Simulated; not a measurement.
Computed results, one entry a study.

Nb-Al-Nb stack of (111) layers: lattice stability ahead of a resistivity run. The cell holds 3 atoms: 2 Nb and 1 Al. Cell: a = 2.736 Å, b = 2.736 Å, c = 33.153 Å, α = 90.0°, β = 90.0°, γ = 120.0°. Vacuum lies along c. The calculation used DFT LDA, scalar-relativistic, plane waves, PAW; PAW set soft_1, with cutoff 420 eV, 9×9×1 k-mesh, Methfessel-Paxton occupations, smearing width 0.2 eV, 3×3×1 q-mesh, PAW set soft 1 in one of its runs. The phonon run of the rows without a label of their own is LDA, q 3×3×1, k 9×9×1 and the softest mode on the q mesh is -158 cm⁻¹ at q = (0.333, 0.333, 0). The highest frequency, solved or plainly interpolated is 326 cm⁻¹. It took 6 runs, 4.5 min in all on 4 threads of Arm Neoverse V1, shared host (the runs of this entry). The lattice is dynamically unstable at this level: a mode at q = (0.333, 0.333, 0) is imaginary, 158i cm⁻¹, so no harmonic coupling constant or resistivity is defined for this structure. These meshes are coarse, and single modes of a metal can move by tens of cm⁻¹ with the k mesh. The PAW files were made for PBE; under other functionals the run regenerates their frozen core. Values taken over the cell's volume include its vacuum. The program's warnings: eigensolver not converged, symmetry narrowed by fft grid and vibrations at or below zero. The structure is a hand-built model. The structure was built by hand as an ordered model, and its stability against other phases was not tested.

[Hosts, paths, dates, database ids (printed as entryN), source tags and the programs' standing remarks are cut or masked in the printed files.]
